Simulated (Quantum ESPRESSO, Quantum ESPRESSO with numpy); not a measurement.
# What limits the mobility in CdH2 (invented, CdI2 type)

Wanted: Fröhlich constants, polaron energies and a first estimate of mobilities in CdH2 (invented, CdI2 type). The cell was relaxed beforehand at this level; its volume lies 16.4 % under that of the starting entry.

Method: DFT PBE, scalar-relativistic, plane waves, SG15 norm-conserving pseudopotentials, in Quantum ESPRESSO 7.5.

### 1. Starting point

Symmetry: P-3m1, No. 164, trigonal system. Conventional cell: a = 3.170 Å, b = 3.170 Å, c = 5.156 Å, α = 90.00°, β = 90.00°, γ = 120.00°. Nearest to Cd lie 6 H at 2.09 Å. Nearest to H lie 3 Cd at 2.09 Å. Farther neighbours are not listed.

Coordinates:

```cif
data_structure
_symmetry_space_group_name_H-M 'P 1'
_symmetry_Int_Tables_number 1
_cell_length_a 3.1697
_cell_length_b 3.1697
_cell_length_c 5.1563
_cell_angle_alpha 90.000
_cell_angle_beta 90.000
_cell_angle_gamma 120.000
_cell_volume 44.86
loop_
_atom_site_label
_atom_site_type_symbol
_atom_site_fract_x
_atom_site_fract_y
_atom_site_fract_z
_atom_site_occupancy
Cd1 Cd 0.00000 0.00000 0.00000 1
H2 H 0.33333 0.66667 0.19768 1
H3 H 0.66667 0.33333 0.80232 1
```

### 2. Ground state

The self-consistent density of the unstrained cell, on which its band runs build.

Contents of scf.in:

```
 &control
    calculation='scf',
    prefix='x',
    outdir='./tmp',
    pseudo_dir='./pseudo',
    tprnfor=.true.,
    tstress=.true.,
 /
 &system
    ibrav=0,
    nat=3,
    ntyp=2,
    ecutwfc=60.0,
    occupations='fixed',
    nbnd=13,
 /
 &electrons
    conv_thr=1.0d-12,
    mixing_beta=0.7,
    electron_maxstep=100,
 /
ATOMIC_SPECIES
 Cd    112.4140  Cd.upf
 H       1.0080  H.upf
CELL_PARAMETERS angstrom
     3.169670941    0.000000000    0.000000000
    -1.584835470    2.745015557    0.000000000
     0.000000000    0.000000000    5.156278578
ATOMIC_POSITIONS crystal
 Cd     0.000000000   0.000000000   0.000000000
 H      0.333333333   0.666666667   0.197676118
 H      0.666666667   0.333333333   0.802323882
K_POINTS automatic
 9 9 4 0 0 0
```

The run is started by

```
> OMP_NUM_THREADS=1 mpirun -n 4 pw.x -nk 4 -in scf.in > scf.out
```

What it wrote:

```text
Program PWSCF v.7.5

     This program is part of the open-source Quantum ESPRESSO suite
     for quantum simulation of materials; please cite
         "P. Giannozzi et al., J. Phys.:Condens. Matter 21 395502 (2009);
         "P. Giannozzi et al., J. Phys.:Condens. Matter 29 465901 (2017);
         "P. Giannozzi et al., J. Chem. Phys. 152 154105 (2020);
     in publications or presentations arising from this work. More details at

     Message from routine setup:
[...]
Total force =     0.000012     Total SCF correction =     0.000000

     Computing stress (Cartesian axis) and pressure

          total   stress  (Ry/bohr**3)                   (kbar)     P=       -0.72
  -0.00000444   0.00000000  -0.00000000           -0.65        0.00       -0.00
   0.00000000  -0.00000444  -0.00000000            0.00       -0.65       -0.00
   0.00000000   0.00000000  -0.00000591            0.00        0.00       -0.87

     Writing all to output data dir ./tmp/x.save/ :
     XML data file, charge density, pseudopotentials, collected wavefunctions

   JOB DONE.
[key lines of the parts left out:]
!    total energy              =    -313.11498661 Ry
convergence has been achieved in  10 iterations
```

It took 6.5 s on 4 MPI ranks of Arm Neoverse V1, shared host; peak memory 0.09 GiB.

A gap read on the k-mesh alone can miss the band edges.

Numbers from this step:

* free energy: -4260.1464 eV
* energy per atom: -1420.0488 eV
* volume per atom: 14.95 Å³
* pressure: -0.07233 GPa
* gap on the ground-state mesh: 1.635 eV

At this level the gap is 1.63 eV on the k-mesh of the self-consistent run, which can miss the band edges.

### 3. Curvature at the band edges

Central differences along 13 directions give the curvature at each extremum. Two step lengths are used, which the caption names.

Contents of bands.in:

```
 &control
  verbosity = 'high'
    calculation='bands',
    prefix='x',
    outdir='./tmp',
    pseudo_dir='./pseudo',
 /
 &system
  nbnd = 20
    ibrav=0,
    nat=3,
    ntyp=2,
    ecutwfc=60.0,
    occupations='fixed',
 /
 &electrons
  diago_full_acc = .true.
  diago_thr_init = 1.0d-9
    conv_thr=1.0d-12,
    mixing_beta=0.7,
    electron_maxstep=100,
 /
ATOMIC_SPECIES
 Cd    112.4140  Cd.upf
 H       1.0080  H.upf
CELL_PARAMETERS angstrom
     3.169670941    0.000000000    0.000000000
    -1.584835470    2.745015557    0.000000000
     0.000000000    0.000000000    5.156278578
ATOMIC_POSITIONS crystal
 Cd     0.000000000   0.000000000   0.000000000
 H      0.333333333   0.666666667   0.197676118
 H      0.666666667   0.333333333   0.802323882
K_POINTS crystal
 106
   0.333333333  0.333333333  0.000000000 1
   0.353512085  0.323243957  0.000000000 1
   0.333333333  0.350808645  0.000000000 1
   0.333333333  0.333333333  0.032825889 1
   0.347601866  0.338555979  0.000000000 1
   0.347601866  0.313842156  0.000000000 1
   0.347601866  0.326199067  0.023211409 1
   0.347601866  0.326199067 -0.023211409 1
      [... 98 more points cut here ...]
```

The run is started by

```
> OMP_NUM_THREADS=1 mpirun -n 4 pw.x -nk 4 -in bands.in > bands.out
```

What it wrote:

```text
[banner, memory and clock lines left out]
Program PWSCF v.7.5

     Atomic positions and unit cell read from directory:
     ./tmp/x.save/

     Message from routine setup:
     using ibrav=0 with symmetry is DISCOURAGED, use correct ibrav instead

     G-vector sticks info

     bravais-lattice index     =            0
     lattice parameter (alat)  =       5.9898  a.u.
     unit-cell volume          =     302.7554 (a.u.)^3
     number of atoms/cell      =            3
     number of atomic types    =            2
     number of electrons       =        22.00
[...]
16.1314  17.3638  25.5569  25.9561

          k = 0.3333 0.5975 0.0000 (  2394 PWs)   bands (ev):

[...]
16.1054  17.3704  25.5186  25.9918

          k = 0.3333 0.5774 0.0202 (  2394 PWs)   bands (ev):

[...]
15.9523  17.3549  25.7908  25.7908

     [... levels at further points cut ...]
          k = 0.2596 0.3859-0.0233 (  2373 PWs)   bands (ev):

   -96.3775 -57.4350 -57.4252 -57.4125  -2.9862  -2.4721  -2.4156  -2.1759
    -1.9097   1.2575   5.2599   8.6947  10.6959  12.4581  14.0020  15.3997
    18.4008  19.6290  22.3384  24.9822

     XML data file, pseudopotentials, collected wavefunctions
```

The job ended after 11 s (4 MPI ranks; peak memory 0.09 GiB).

This step gave:

- gap: 1.601 eV
- least direct gap at the extrema: 2.835 eV

Principal masses from central differences at 0.008 and 0.03 1/Å; none where several bands meet, where no mass tensor could be fitted or where the gap at the point is too small for a parabola; 0.04 and 0.08 1/Å away from Γ, extrapolated to zero step, since the plane-wave count jumps with k. Band extrema:

```csv
band,point,k1,k2,k3,valleys in the zone,degeneracy,E - E_VBM (eV),direct gap there (eV),m1 (m_e),m2 (m_e),m3 (m_e),DOS mass of one valley (m_e),conductivity mass (m_e),non-parabolicity (1/eV)
conduction,K,0.3333,0.3333,0,2,1,1.601,2.835,0.224,0.224,2.37,0.493,0.321,-
valence,Γ-K 0.71,0.2363,0.2363,0,6,1,0,3.29,0.353,0.651,2.18,0.794,0.621,-
```

The refined gap is 1.601 eV, 33 meV under the value on the ground-state mesh, which misses an extremum.

### 4. Deformation potentials

Levels of different cells share no zero. Differences between bands need none; single edges are taken against the potential at the nuclei and a deep semicore band.

This step: DFT PBE, scalar-relativistic, plane waves, SG15 norm-conserving pseudopotentials (Quantum ESPRESSO with numpy post-processing).

Numbers from this step:

```
modulus for uniform scaling (Voigt)     : 24.9 GPa
conduction volume potential             : -3.585 eV, from the deepest semicore band
valence volume potential                : -1.323 eV, from the deepest semicore band
longitudinal constants                  : 67.1, 67.1, 2 GPa, along x, y and z of the run's Cartesian frame, ions relaxed
effective acoustic potentials           : 4.27, 2.13 eV, electrons and holes, as the scattering model takes them: the volume part, with a shear part where a uniaxial potential or b and d were obtained; below cubic symmetry the r.m.s. over the strain directions that were run, each counted once
bulk modulus                            : 1.9 GPa
volume deformation potential of the gap : -2.263 eV, dE_gap/dlnV
```

Central differences at +-0.01; hydro per unit volume strain; mean over a degenerate set; potential at the nuclei: smooth potential under a Gaussian of 0.2 Å, mean over atoms; neither reference gives absolute potentials. Deformation, by row:

```csv
strain,band,point,kx (Å⁻¹),ky (Å⁻¹),kz (Å⁻¹),"dE/d(strain), from the electrostatic potential at the nuclei (eV)",the same from the deepest semicore band (eV),lowest branch less the mean (eV),highest branch less the mean (eV)
hydro,conduction,K,0.661,1.144,0,-3.755,-3.585,-,-
hydro,valence,Γ-K 0.71,-0.937,0,0,-1.492,-1.323,-,-
xx,conduction,K,0.661,1.144,0,-6.182,-5.941,-,-
xx,valence,Γ-K 0.71,-0.937,0,0,-5.245,-5.004,-,-
xx,valence,Γ-K 0.71,-0.468,-0.811,0,-0.085,0.156,-,-
zz,conduction,K,0.661,1.144,0,1.1,1.116,-,-
zz,valence,Γ-K 0.71,-0.937,0,0,-0.861,-0.845,-,-
```

One per cent more volume, by uniform scaling, moves the gap of 1.60 eV by -23 meV.

### 5. Zone-centre phonons and dielectric response

Polar scattering is set by the two dielectric constants and the longitudinal optical modes, which linear response at the zone centre gives.

This step: DFT PBE, scalar-relativistic, plane waves, SG15 norm-conserving pseudopotentials (Quantum ESPRESSO 7.5).

Contents of ph.in:

```
phonons
 &inputph
    prefix='x',
    outdir='./tmp',
    fildyn='g.dyn',
    tr2_ph=1.0d-16,
    epsil=.true.,
 /
0.000000000 0.000000000 0.000000000
```

scf.in is that of step 2.

The run is started by

```
> OMP_NUM_THREADS=1 mpirun -n 4 ph.x -nk 4 -in ph.in > ph.out
```

What it wrote:

```text
[banner, memory and clock lines left out]
Program PHONON v.7.5

     ./tmp/x.save/

     IMPORTANT: XC functional enforced from input :
     Exchange-correlation= PBE
                           (   1   4   3   4   0   0   0)
     Any further DFT definition will be discarded
     Please, verify this is what you really want

     G-vector sticks info

     Reading collected, re-writing distributed wavefunctions in ./tmp/

     Number and degeneracy of irreps per q-point
       N         xq(1)         xq(2)         xq(3)   N irreps
[...]
freq (    8) =      24.649326 [THz] =     822.213029 [cm-1]
     freq (    9) =      28.857863 [THz] =     962.594708 [cm-1]
 **************************************************************************

     Mode symmetry, D_3d (-3m)  point group:

     freq (   1-   2) =         -5.1  [cm-1]   --> E_u  L_3'       I
     freq (   3-   3) =          3.5  [cm-1]   --> A_2u L_2'       I
     freq (   4-   5) =        290.0  [cm-1]   --> E_u  L_3'       I
     freq (   6-   6) =        765.4  [cm-1]   --> A_2u L_2'       I
     freq (   7-   8) =        822.2  [cm-1]   --> E_g  L_3        R
     freq (   9-   9) =        962.6  [cm-1]   --> A_1g L_1        R
```

Wall time 2.5 min (4 MPI ranks); peak memory 0.14 GiB; 10 min of CPU time.

ε∞:

```
7.51 0.00 0.00
0.00 7.51 0.00
0.00 0.00 2.64
```

Born charge (rows field, columns displacement), before the sum rule (e), principal values of the symmetric part by kind of site:

```csv
atom,atoms with these values,low,middle,high,mean
Cd1,1,0.72,2.74,2.74,2.07
H2,2,-1.37,-1.37,-0.36,-1.03
```

In full for H2:

```
-1.37  0.00  0.00
 0.00 -1.37  0.00
 0.00  0.00 -0.36
```

Normalised displacements of the dynamical-matrix file; no sum rule. The modes at Γ (shares of kinetic energy by element, %) (negative means imaginary):

```csv
mode,frequency (cm⁻¹),symmetry,Cd %,H %
1,-5.1,E_u L_3' I,98,2
2,-5.1,E_u L_3' I,98,2
3,3.5,A_2u L_2' I,98,2
4,290.0,E_u L_3' I,2,98
5,290.0,E_u L_3' I,2,98
6,765.4,A_2u L_2' I,2,98
7,822.2,E_g L_3 R,0,100
8,822.2,E_g L_3 R,0,100
9,962.6,A_1g L_1 R,0,100
```

Displacements in mode 4 (290.0 cm⁻¹), the largest set to 1:
```
Cd1 -0.01 -0.02  0.00
H2   0.44  1.00  0.00
H3   0.44  1.00  0.00
```

Displacements in mode 9 (962.6 cm⁻¹), the largest set to 1:
```
Cd1  0.00  0.00  0.00
H2   0.00  0.00 -1.00
H3   0.00  0.00  1.00
```

The principal values of the ε∞ are 2.64, 7.51 and 7.51. Mean Born charge (rows field, columns displacement), before the sum rule: Cd1 2.07, H2 -1.03 e.

### 6. dynmat.x

The dynamical matrix is diagonalised with the sum rule, and the modes' dipoles give the ionic part of the static constant.

Contents of dynmat.in:

```
 &input
    fildyn='g.dyn',
    asr='simple',
    fileig='dynmat.eig',
    lperm=.true.,
 /
```

The run is started by

```
> dynmat.x -in dynmat.in > dynmat.out
```

What it wrote:

```text
[banner, memory and clock lines left out]
Program DYNMAT v.7.5

     Reading Dynamical Matrix from file g.dyn
     ...Force constants read
     ...epsilon and Z* read
     A direction for q was not specified:TO-LO splitting will be absent

     Polarizability (A^3 units)
     multiply by 0.380466 for Clausius-Mossotti correction
        23.227416   -0.000000    0.000000
        -0.000000   23.227416    0.000000
         0.000000   -0.000000    5.866315

     IR activities are in (D/A)^2/amu units

# mode   [cm-1]    [THz]      IR
    1     -0.00   -0.0000    0.0000
[...]
... with zone-center polar mode contributions
[...]
0.000000   56.303472   -0.000000
        -0.000000   -0.000000    3.137048

0     0.000000   0.000000   )
 ( -0.560646   0.000000     0.430902   0.000000    -0.000000   0.000000   )
 (  0.560646   0.000000    -0.430902   0.000000     0.000000   0.000000   )
     freq (    9) =      28.858980 [THz] =     962.631954 [cm-1]
 (  0.000000   0.000000    -0.000000   0.000000     0.000000   0.000000   )
 (  0.000000   0.000000    -0.000000   0.000000    -0.707107   0.000000   )
 (  0.000000   0.000000     0.000000   0.000000     0.707107   0.000000   )
 **************************************************************************
```

The job ended after 0.46 s (1 thread; peak memory 0.14 GiB).

Unit eigenvectors of the mass-weighted matrix after the sum rule; no LO-TO term. Modes at Γ, with each element's share of the kinetic energy:

```csv
mode,frequency (cm⁻¹),symmetry,Cd %,H %
1,0.0,E_u L_3' I,98,2
2,0.0,E_u L_3' I,98,2
3,0.0,A_2u L_2' I,98,2
4,291.4,E_u L_3' I,2,98
5,291.4,E_u L_3' I,2,98
6,765.4,A_2u L_2' I,2,98
7,822.7,E_g L_3 R,0,100
8,822.7,E_g L_3 R,0,100
9,962.6,A_1g L_1 R,0,100
```

Each mode apart, no LO-TO term. Infrared lines, with heights relative to the strongest:

```csv
position (cm⁻¹),lines merged,label,"IR intensity, relative"
291,2,E_u L_3' I,100
765,1,A_2u L_2' I,3.5
823,2,E_g L_3 R,0.0
963,1,A_1g L_1 R,0.0
```

ε₀ (ions relaxed, fixed cell):

```
56.30  0.00  0.00
 0.00 56.30  0.00
 0.00  0.00  3.14
```

The highest mode in this list at Γ, 962.6 cm⁻¹, is mostly motion of H (100 % of the kinetic energy). The infrared spectrum is led by the line at 291 cm⁻¹ (E_u L_3' I).

### 7. Zone-centre modes with the field of longitudinal waves

Contents of dynmat.in:

```
 &input
    fildyn='g.dyn',
    asr='simple',
    fileig='dynmat.eig',
    q(1)=1.0,
    q(2)=0.0,
    q(3)=0.0,
 /
```

The run is started by

```
> dynmat.x -in dynmat.in > dynmat.out
```

What it wrote:

```text
[banner, memory and clock lines left out]
Program DYNMAT v.7.5

     Reading Dynamical Matrix from file g.dyn
     ...Force constants read
     ...epsilon and Z* read

     Polarizability (A^3 units)
     multiply by 0.380466 for Clausius-Mossotti correction
        23.227416   -0.000000    0.000000
        -0.000000   23.227416    0.000000
         0.000000   -0.000000    5.866315

     IR activities are in (D/A)^2/amu units

# mode   [cm-1]    [THz]      IR
    1     -0.00   -0.0000    0.0000
    2     -0.00   -0.0000    0.0000
    3      0.00    0.0000    0.0000
[...]
freq (    7) =      24.664436 [THz] =     822.717036 [cm-1]
 (  0.000000   0.000000    -0.000000   0.000000    -0.000000   0.000000   )
 (  0.404682   0.000000     0.579856   0.000000    -0.000000   0.000000   )
 ( -0.404682   0.000000    -0.579856   0.000000    -0.000000   0.000000   )
     freq (    8) =      24.664436 [THz] =     822.717036 [cm-1]
[...]
freq (    9) =      28.858980 [THz] =     962.631954 [cm-1]
[...]
(  0.000000   0.000000    -0.000000   0.000000     0.707107   0.000000   )
 ( -0.000000   0.000000     0.000000   0.000000    -0.707107   0.000000   )
 **************************************************************************
```

The job ended after 0.45 s (1 thread; peak memory 0.14 GiB).

### 8. Zone-centre modes with the field of longitudinal waves

Contents of dynmat.in:

```
 &input
    fildyn='g.dyn',
    asr='simple',
    fileig='dynmat.eig',
    q(1)=0.0,
    q(2)=0.0,
    q(3)=1.0,
 /
```

The run is started by

```
> dynmat.x -in dynmat.in > dynmat.out
```

What it wrote:

```text
[banner, memory and clock lines left out]
Program DYNMAT v.7.5

     Reading Dynamical Matrix from file g.dyn
     ...Force constants read
     ...epsilon and Z* read

     Polarizability (A^3 units)
     multiply by 0.380466 for Clausius-Mossotti correction
        23.227416   -0.000000    0.000000
        -0.000000   23.227416    0.000000
         0.000000   -0.000000    5.866315

     IR activities are in (D/A)^2/amu units

# mode   [cm-1]    [THz]      IR
    1     -0.00   -0.0000    0.0000
    2      0.00    0.0000    0.0000
    3      0.00    0.0000    0.0000
[...]
freq (    7) =      24.664436 [THz] =     822.717036 [cm-1]
 (  0.000000   0.000000     0.000000   0.000000    -0.000000   0.000000   )
 (  0.427605   0.000000    -0.563164   0.000000    -0.000000   0.000000   )
 ( -0.427605   0.000000     0.563164   0.000000    -0.000000   0.000000   )
     freq (    8) =      24.999877 [THz] =     833.906149 [cm-1]
[...]
freq (    9) =      28.858980 [THz] =     962.631954 [cm-1]
[...]
(  0.000000   0.000000     0.000000   0.000000    -0.707107   0.000000   )
 (  0.000000   0.000000    -0.000000   0.000000     0.707107   0.000000   )
 **************************************************************************
```

The job ended after 0.45 s (1 thread; peak memory 0.14 GiB).

(Part 1 of 2 ends here.)

[Launcher and loader lines and one remark on files are left out of these logs.]

[Logs are printed without paths, hosts, clocks, repeated set-up lines and the standing remarks that a program may print on its own settings, such as how far it seeks lower states.]

[Hosts, paths, dates, database ids (printed as entryN), source tags and the programs' standing remarks are cut or masked in the printed files.]
